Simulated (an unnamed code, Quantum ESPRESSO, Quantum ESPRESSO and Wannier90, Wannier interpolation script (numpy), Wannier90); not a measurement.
**free-standing square Fe monolayer, spacing 2.52 A: intrinsic Hall effects**

Wanted: a Wannier model of free-standing square Fe monolayer, spacing 2.52 A with spin–orbit coupling, checked against the run, and its Hall response.

Program: Quantum ESPRESSO and Wannier90. Level of theory: PBE, plane waves, spinors with spin–orbit coupling; Wannier interpolation. Results are calculated unless marked as measured.

### 1. The structure

The cell holds 1 atom: 1 Fe. Cell: a = 2.520 Å, b = 2.520 Å, c = 14.000 Å, α = 90.0°, β = 90.0°, γ = 90.0°. model lattice. Vacuum lies along c.

 

### 2. Self-consistent run

Without spin–orbit coupling the anomalous Hall conductivity of a collinear magnet vanishes, so the run uses two-component states. It also sets the energy scale for the windows of the Wannier step. With the coupling on, the direction of the moments lowers the symmetry and decides which components may be finite.

Starting order: parallel moments, majority spin along (0.00, 0.00, 1.00).

Contents of scf.in:

```
&control
  calculation = 'scf', prefix = 'w', outdir = './tmp', pseudo_dir = './pseudo'
/
&system
  ibrav = 0, nat = 1, ntyp = 1
  ecutwfc = 92
  occupations = 'smearing', smearing = 'fd', degauss = 0.003675
  nbnd = 29
  noncolin = .true., lspinorb = .true.
  starting_magnetization(1) = 0.262, angle1(1) = 0.0000, angle2(1) = 0.0000
/
&electrons
  conv_thr = 1e-09, mixing_beta = 0.1, mixing_mode = 'plain', electron_maxstep = 100
/
CELL_PARAMETERS angstrom
 2.52000000 0.00000000 0.00000000
 0.00000000 2.52000000 0.00000000
 0.00000000 0.00000000 14.00000000
ATOMIC_SPECIES
 Fe 1.0 Fe.upf
ATOMIC_POSITIONS crystal
 Fe 0.00000000 0.00000000 0.50000000
K_POINTS automatic
 8 8 1 0 0 0
```

The run is started by

```sh
$ OMP_NUM_THREADS=1 mpirun -n 2 pw.x -nk 2 -in scf.in > scf.out
```

The program printed:

```text
[excerpt: banner, timings and solver notes left out]
Program PWSCF v.7.5 starts
     bravais-lattice index     =            0
     lattice parameter (alat)  =       4.7621  a.u.
     unit-cell volume          =     599.9647 (a.u.)^3
     number of atoms/cell      =            1
     number of atomic types    =            1
     number of electrons       =        16.00
     number of Kohn-Sham states=           29
     kinetic-energy cutoff     =      92.0000  Ry
     charge density cutoff     =     368.0000  Ry
     scf convergence threshold =      1.0E-09
     mixing beta               =       0.1000
     number of iterations used =            8  plain     mixing
     Exchange-correlation= PBE
                           (   1   4   3   4   0   0   0)
     Noncollinear calculation with spin-orbit
     celldm(1)=   4.762110  celldm(2)=   0.000000  celldm(3)=   0.000000
     celldm(4)=   0.000000  celldm(5)=   0.000000  celldm(6)=   0.000000
     crystal axes: (cart. coord. in units of alat)
               a(1) = (   1.000000   0.000000   0.000000 )
               a(2) = (   0.000000   1.000000   0.000000 )
               a(3) = (   0.000000   0.000000   5.555556 )
     reciprocal axes: (cart. coord. in units 2 pi/alat)
               b(1) = (  1.000000  0.000000  0.000000 )
               b(2) = (  0.000000  1.000000  0.000000 )
               b(3) = (  0.000000  0.000000  0.180000 )
     PseudoPot. # 1 for Fe read from file:
     ./pseudo/Fe.upf
     Pseudo is Norm-conserving + core correction, Zval = 16.0
     Generated using ONCVPSP code by D. R. Hamann
     atomic species   valence    mass     pseudopotential
     Fe               16.00     1.00000     Fe( 1.00)
     16 Sym. Ops., with inversion, found
   Cartesian axes
     site n.     atom                  positions (alat units)
         1        Fe     tau(   1) = (   0.0000000   0.0000000   2.7777778  )
     number of k points=    15  Fermi-Dirac smearing, width (Ry)=  0.0037
                       cart. coord. in units 2pi/alat
        k(    1) = (   0.0000000   0.0000000   0.0000000), wk =   0.0156250
        k(    2) = (   0.0000000   0.1250000   0.0000000), wk =   0.0625000
        k(    3) = (   0.0000000   0.2500000   0.0000000), wk =   0.0625000
        k(    4) = (   0.0000000   0.3750000   0.0000000), wk =   0.0625000
        k(    5) = (   0.0000000  -0.5000000   0.0000000), wk =   0.0312500
        k(    6) = (   0.1250000   0.1250000   0.0000000), wk =   0.0625000
        k(    7) = (   0.1250000   0.2500000   0.0000000), wk =   0.1250000
        k(    8) = (   0.1250000   0.3750000   0.0000000), wk =   0.1250000
[... cut ...]
          k = 0.2500-0.5000 0.0000 (  8940 PWs)   bands (ev):
   -89.6313 -86.3743 -56.3425 -56.2715 -55.1827 -52.7799 -52.3191 -51.9038
    -4.4542  -4.2704  -3.8292  -3.4609  -2.8628  -1.9369  -1.6047  -0.7161
    -0.4990   0.3254   2.0161   2.8640   3.1046   4.5570   6.3262   7.2153
     8.1011   8.3067   9.7499   9.7863   9.9384
          k = 0.3750 0.3750 0.0000 (  8934 PWs)   bands (ev):
   -89.6264 -86.3689 -56.3572 -56.2684 -55.2050 -52.7948 -52.3153 -51.9304
    -4.8398  -4.0202  -3.8636  -3.6382  -2.3844  -2.2220  -1.2734  -0.9917
     0.3805   0.4998   1.4159   2.3265   6.3950   6.4571   7.0746   7.2068
     9.0590   9.1406   9.8444  10.4000  10.6498
          k = 0.3750-0.5000 0.0000 (  8960 PWs)   bands (ev):
   -89.6229 -86.3650 -56.3700 -56.2662 -55.2187 -52.8092 -52.3126 -51.9456
    -5.0122  -4.1067  -3.8716  -3.5743  -2.5041  -1.8877  -1.3282  -1.0140
     0.4628   0.8938   3.8653   4.1260   4.5107   5.0568   8.2964   9.2636
     9.6660   9.7353  10.7766  11.1000  11.3315
          k =-0.5000-0.5000 0.0000 (  8956 PWs)   bands (ev):
   -89.6193 -86.3612 -56.3821 -56.2640 -55.2328 -52.8226 -52.3098 -51.9615
    -5.2114  -4.0617  -4.0048  -3.5047  -2.7025  -1.4265  -1.2342  -1.1755
     0.5649   1.6393   4.9909   5.1248   5.4485   5.5798   9.1938   9.5928
    10.0618  10.3405  10.7911  11.2647  11.3562
     the Fermi energy is    -1.0628 ev
!    total energy              =    -250.50137264 Ry
     estimated scf accuracy    <          5.6E-10 Ry
     smearing contrib. (-TS)   =      -0.00134747 Ry
     internal energy E=F+TS    =    -250.50002517 Ry
     The total energy is F=E-TS. E is the sum of the following terms:
     one-electron contribution =    -633.09180718 Ry
     hartree contribution      =     314.95644621 Ry
     xc contribution           =     -35.44498489 Ry
     ewald contribution        =     103.08032069 Ry
     total magnetization       =     0.00    -0.00     3.16 Bohr mag/cell
     absolute magnetization    =     3.24 Bohr mag/cell
     convergence has been achieved in  18 iterations
     XML data file, charge density, pseudopotentials, collected wavefunctions
     Called by init_run:
     Called by electrons:
     Called by c_bands:
     Called by *egterg:
     Called by h_psi:
                                        0.00s GPU  (     540 calls)
     General routines
     Parallel routines
=------------------------------------------------------------------------------=
   JOB DONE.
=------------------------------------------------------------------------------=
=------------------------------------------------------------------------------=
   JOB DONE.
=------------------------------------------------------------------------------=
```

Wall time 82 s (2 MPI ranks of Arm Neoverse V2, shared host); 2.7 min of CPU time.

This step gave:

| Item | Value |
| --- | --- |
| Fermi energy | -1.063 eV |
| magnetization | 0, 0, 3.16 μB |
| absolute magnetization | 3.24 μB |

Spin moment in the sphere by atom:

| atom | x (μB) | y (μB) | z (μB) | size |
| --- | --- | --- | --- | --- |
| Fe1 | 0.00 | 0.00 | 3.07 | 3.07 |

The run ends ferromagnetic, in the typed pattern.

### 3. Reference path

A path that lies mostly off the mesh serves as the test of the interpolation.

Contents of bands.in:

```
&control
  calculation = 'bands', prefix = 'w', outdir = './tmp', pseudo_dir = './pseudo', verbosity = 'low'
/
&system
  ibrav = 0, nat = 1, ntyp = 1
  ecutwfc = 92
  occupations = 'smearing', smearing = 'fd', degauss = 0.003675
  nbnd = 29
  noncolin = .true., lspinorb = .true.
  starting_magnetization(1) = 0.262, angle1(1) = 0.0000, angle2(1) = 0.0000
/
&electrons
  conv_thr = 1e-09, mixing_beta = 0.1, mixing_mode = 'plain', electron_maxstep = 100, diago_full_acc = .true.
/
CELL_PARAMETERS angstrom
 2.52000000 0.00000000 0.00000000
 0.00000000 2.52000000 0.00000000
 0.00000000 0.00000000 14.00000000
ATOMIC_SPECIES
 Fe 1.0 Fe.upf
ATOMIC_POSITIONS crystal
 Fe 0.00000000 0.00000000 0.50000000
K_POINTS crystal_b
4
 0.00000000 0.00000000 0.00000000 10
 0.00000000 0.50000000 0.00000000 10
 0.50000000 0.50000000 0.00000000 10
 0.00000000 0.00000000 0.00000000 10
```

The run is started by

```sh
$ OMP_NUM_THREADS=1 mpirun -n 2 pw.x -nk 2 -in bands.in > bands.out
```

The program printed:

```text
[excerpt: banner, timings and solver notes left out]
[banner, memory and clock lines left out]
     bravais-lattice index     =            0
     lattice parameter (alat)  =       4.7621  a.u.
     unit-cell volume          =     599.9647 (a.u.)^3
     number of atoms/cell      =            1
     number of atomic types    =            1
     number of electrons       =        16.00
     number of Kohn-Sham states=           29
     kinetic-energy cutoff     =      92.0000  Ry
     charge density cutoff     =     368.0000  Ry
     Exchange-correlation= PBE
[...]
-1.0164  -0.7447  -0.7280   0.2549   0.4897   1.2637   2.7036   2.8074
     3.7887   3.7972   4.2617   4.4565   7.2216
          k = 0.0000 0.0000 0.0000 (  8969 PWs)   bands (ev):
   -89.6677 -86.4142 -56.2951 -56.2066 -55.0359 -52.6245 -52.3476 -51.7404
    -6.5267  -5.9092  -4.7962  -4.3244  -2.9278  -2.8626  -2.3723  -2.3660
    -1.0649  -0.9591  -0.6278   0.2643   0.3280   1.3232   2.5892   2.6957
     3.6634   3.6636   4.1491   4.3492   7.0956
     XML data file, pseudopotentials, collected wavefunctions
                                        0.00s GPU  (     757 calls)
                                        0.00s GPU  (     757 calls)
```

Run time: 68 s. Hardware: 2 MPI ranks; 2.3 min of CPU time.

### 4. States on the Wannier mesh

This interface needs every point of a uniform mesh, without symmetry, and many empty states for the outer window.

Contents of nscf.in:

```
&control
  calculation = 'nscf', prefix = 'w', outdir = './tmp', pseudo_dir = './pseudo', verbosity = 'low'
/
&system
  ibrav = 0, nat = 1, ntyp = 1
  ecutwfc = 92
  occupations = 'smearing', smearing = 'fd', degauss = 0.003675
  nbnd = 89
  noncolin = .true., lspinorb = .true.
  starting_magnetization(1) = 0.262, angle1(1) = 0.0000, angle2(1) = 0.0000
  nosym = .true., noinv = .true.
/
&electrons
  conv_thr = 1e-09, mixing_beta = 0.1, mixing_mode = 'plain', electron_maxstep = 100, diago_full_acc = .true.
/
CELL_PARAMETERS angstrom
 2.52000000 0.00000000 0.00000000
 0.00000000 2.52000000 0.00000000
 0.00000000 0.00000000 14.00000000
ATOMIC_SPECIES
 Fe 1.0 Fe.upf
ATOMIC_POSITIONS crystal
 Fe 0.00000000 0.00000000 0.50000000
K_POINTS crystal
25
 0.0000000000 0.0000000000 0.0000000000 0.04000000
 0.0000000000 0.2000000000 0.0000000000 0.04000000
 0.0000000000 0.4000000000 0.0000000000 0.04000000
 ... (the rest of the uniform mesh)
```

The run is started by

```sh
$ OMP_NUM_THREADS=1 mpirun -n 2 pw.x -nk 2 -in nscf.in > nscf.out
```

The program printed:

```text
[excerpt: banner, timings and solver notes left out]
[banner, memory and clock lines left out]
     bravais-lattice index     =            0
     lattice parameter (alat)  =       4.7621  a.u.
     unit-cell volume          =     599.9647 (a.u.)^3
     number of atoms/cell      =            1
     number of atomic types    =            1
     number of electrons       =        16.00
     number of Kohn-Sham states=           89
     kinetic-energy cutoff     =      92.0000  Ry
     charge density cutoff     =     368.0000  Ry
[...]
21.0909  21.1644  21.4907  21.6146  23.2922  23.3263  23.3598  23.3619
    23.3946  23.4163  23.4557  23.6838  25.7009  26.3477  28.2068  28.3592
    28.4018  28.4512  28.5081  28.5518  28.5744  28.9067  28.9662  29.0571
    29.0869  29.1833  29.4548  29.6046  29.8384  29.8837  32.3433  32.5031
    33.1287
     the Fermi energy is    -1.0881 ev
     (compare with:    -1.0628 eV, computed in scf)
     XML data file, pseudopotentials, collected wavefunctions
                                        0.00s GPU  (     603 calls)
                                        0.00s GPU  (     603 calls)
```

Run time: 4.2 min. Hardware: 2 MPI ranks.

### 5. Overlaps, projections and spin matrices

Overlaps between neighbouring points give spreads and the position operator; the spin matrices serve the spin current.

Contents of pw2wan.in:

```
&inputpp
  outdir = './tmp', prefix = 'w', seedname = 'w'
  write_mmn = .true., write_amn = .true., write_spn = .true., spn_formatted = .true.
/
```

The run is started by

```sh
$ OMP_NUM_THREADS=1 mpirun -n 2 pw2wannier90.x -in pw2wan.in > pw2wannier90.out
```

The program printed:

```text
[excerpt: banner, timings and solver notes left out]
[banner, memory and clock lines left out]
     Reading nscf_save data
     ./tmp/w.save/
     IMPORTANT: XC functional enforced from input :
     Exchange-correlation= PBE
                           (   1   4   3   4   0   0   0)
     Any further DFT definition will be discarded
     Please, verify this is what you really want
     Reading collected, re-writing distributed wavefunctions
      Spin CASE ( non-collinear )
  Wannier mode is: standalone
  -----------------
  *** Reading nnkp
  -----------------
[...]
0.000000    0.000000    2.777778  1  1  1    1.000000
[... cut ...]
  *** Compute  A projections
  Number of local k points =       25
  AMN calculated
  ---------------
  *** Compute  M
  ---------------
  Number of local k points =       25
  MMN calculated
  ------------------
  *** Compute  Spin
  ------------------
  Number of local k points =       25
  SPIN calculated
  *** Orbital terms are not computed
  *** SHC terms are not computed
  ----------------
  *** Write bands
  ----------------
  *** Plot info is not printed
  *** Parity info is not printed
  ------------
  *** Stop pp
  ------------
     Internal routines:
     Internal routines:
```

It took 39 s on 2 MPI ranks; 77 s of CPU time.

### 6. Wannier90

Wannier90 first disentangles the subspace, then fixes the gauge.

Contents of w.win:

```
num_wann = 18
num_bands = 81
exclude_bands = 1-8
dis_win_max = 27.01
dis_froz_max = 1.94
dis_num_iter = 200
dis_conv_tol = 1e-7
dis_mix_ratio = 0.8
num_iter = 200
conv_tol = 1e-6
conv_window = 4
num_print_cycles = 50
guiding_centres = true
spinors = true
spn_formatted = true
write_u_matrices = true
begin projections
f=0.000000,0.000000,0.500000:s;p;d
end projections
begin unit_cell_cart
ang
 2.52000000 0.00000000 0.00000000
 0.00000000 2.52000000 0.00000000
 0.00000000 0.00000000 14.00000000
end unit_cell_cart
begin atoms_frac
Fe 0.00000000 0.00000000 0.50000000
end atoms_frac
mp_grid = 5 5 1
begin kpoints
 0.0000000000 0.0000000000 0.0000000000
 0.0000000000 0.2000000000 0.0000000000
 0.0000000000 0.4000000000 0.0000000000
 ... (the rest of the uniform mesh)
end kpoints
```

The run is started by

```sh
$ OMP_NUM_THREADS=1 mpirun -n 2 wannier90.x w > wannier90.out
```

The program printed:

```text
[excerpt: banners, tables of k-points and intermediate centres left out]
                                    SYSTEM
                                    ------
                              Lattice Vectors (Ang)
                    a_1     2.520000   0.000000   0.000000
                    a_2     0.000000   2.520000   0.000000
                    a_3     0.000000   0.000000  14.000000
                   Unit Cell Volume:      88.90560  (Ang^3)
                        Reciprocal-Space Vectors (Ang^-1)
                    b_1     2.493328   0.000000   0.000000
                    b_2     0.000000   2.493328   0.000000
                    b_3     0.000000   0.000000   0.448799
 *----------------------------------------------------------------------------*
 |   Site       Fractional Coordinate          Cartesian Coordinate (Ang)     |
 +----------------------------------------------------------------------------+
 | fe   1   0.00000   0.00000   0.50000   |    0.00000   0.00000   7.00000    |
 *----------------------------------------------------------------------------*
                                ------------
                                K-POINT GRID
                                ------------
             Grid size =  5 x  5 x  1      Total points =   25
 *---------------------------------- MAIN ------------------------------------*
 |  Number of Wannier Functions               :                18             |
 |  Number of Objective Wannier Functions     :                18             |
 |  Number of input Bloch states              :                81             |
 |  Output verbosity (1=low, 5=high)          :                 1             |
[... cut ...]
[... further iterations ...]
             <<<      Delta < 1.000E-07  over  3 iterations     >>>
             <<< Disentanglement convergence criteria satisfied >>>
        Final Omega_I    15.74355987 (Ang^2)
 +----------------------------------------------------------------------------+
 Writing checkpoint file w.chk... done
 *------------------------------- WANNIERISE ---------------------------------*
[... further iterations ...]
 Initial State
      0     0.251E+02     0.0000000000       25.0527363363       1.03  <-- CONV
      1    -0.849E+00     0.8134073082       24.2039596011       1.03  <-- CONV
     50    -0.331E-01     0.2063752879       20.5631793140       1.22  <-- CONV
             <<<     Delta < 1.000E-06  over  4 iterations     >>>
             <<< Wannierisation convergence criteria satisfied >>>
 Final State
  WF centre and spread    1  ( -0.000029,  0.000035, -5.983603 )     1.51074981
  WF centre and spread    2  (  0.000023, -0.000084, -5.928685 )     1.42731362
  WF centre and spread    3  ( -0.000028,  0.000035,  5.983607 )     1.51067713
  WF centre and spread    4  (  0.000022, -0.000083,  5.928688 )     1.42727305
  WF centre and spread    5  (  0.000089,  0.000001, -6.999672 )     2.22685551
  WF centre and spread    6  ( -0.000083, -0.000002, -6.999700 )     2.33506627
  WF centre and spread    7  ( -0.000000, -0.000110, -6.999672 )     2.22685550
  WF centre and spread    8  (  0.000003,  0.000309, -6.999700 )     2.33506618
  WF centre and spread    9  ( -0.000020,  0.000025, -7.000000 )     0.51617639
  WF centre and spread   10  (  0.000026, -0.000098, -7.000000 )     0.65796076
  WF centre and spread   11  (  0.000005,  0.000000,  6.999684 )     0.52078581
  WF centre and spread   12  ( -0.000006, -0.000000,  6.999711 )     0.65302237
  WF centre and spread   13  ( -0.000000, -0.000006,  6.999684 )     0.52078581
  WF centre and spread   14  (  0.000000,  0.000021,  6.999711 )     0.65302237
  WF centre and spread   15  ( -0.000006,  0.000007, -7.000000 )     0.42838548
  WF centre and spread   16  (  0.000005, -0.000020, -7.000000 )     0.46154643
  WF centre and spread   17  (  0.000000, -0.000000, -7.000000 )     0.49510722
  WF centre and spread   18  ( -0.000002,  0.000001, -7.000000 )     0.59425244
  Sum of centres and spreads (  0.000000,  0.000030,-41.999947 )    20.50090214
         Spreads (Ang^2)       Omega I      =    15.743559871
        ================       Omega D      =     0.004247779
                               Omega OD     =     4.753094493
    Final Spread (Ang^2)       Omega Total  =    20.500902143
 Writing checkpoint file w.chk... done
 *---------------------------------------------------------------------------*
 |                               PLOTTING                                    |
 *---------------------------------------------------------------------------*
 *===========================================================================*
 *===========================================================================*
 All done: wannier90 exiting
```

Numbers from this step:

```yaml
gauge_invariant_spread: 15.74 Å²
diagonal_spread: 0.004248 Å²
off_diagonal_spread: 4.753 Å²
total_spread: 20.50 Å²
```

[end of part 1 of 2]

[Logs and program files are shortened in this print: banners, set-up blocks, solver, clock and traceback lines can be left out without a mark of their own.]

[Logs are printed without paths, hosts, clocks, repeated set-up lines and the standing remarks that a program may print on its own settings, such as how far it seeks lower states.]

[Hosts, paths, dates, database ids (printed as entryN), source tags and the programs' standing remarks are cut or masked in the printed files.]

[Where a cell is said to come from a database of computed structures, the database is the Materials Project.]

[Lattice constants of own cells that a recipe calls measured were typed without a cited source.]
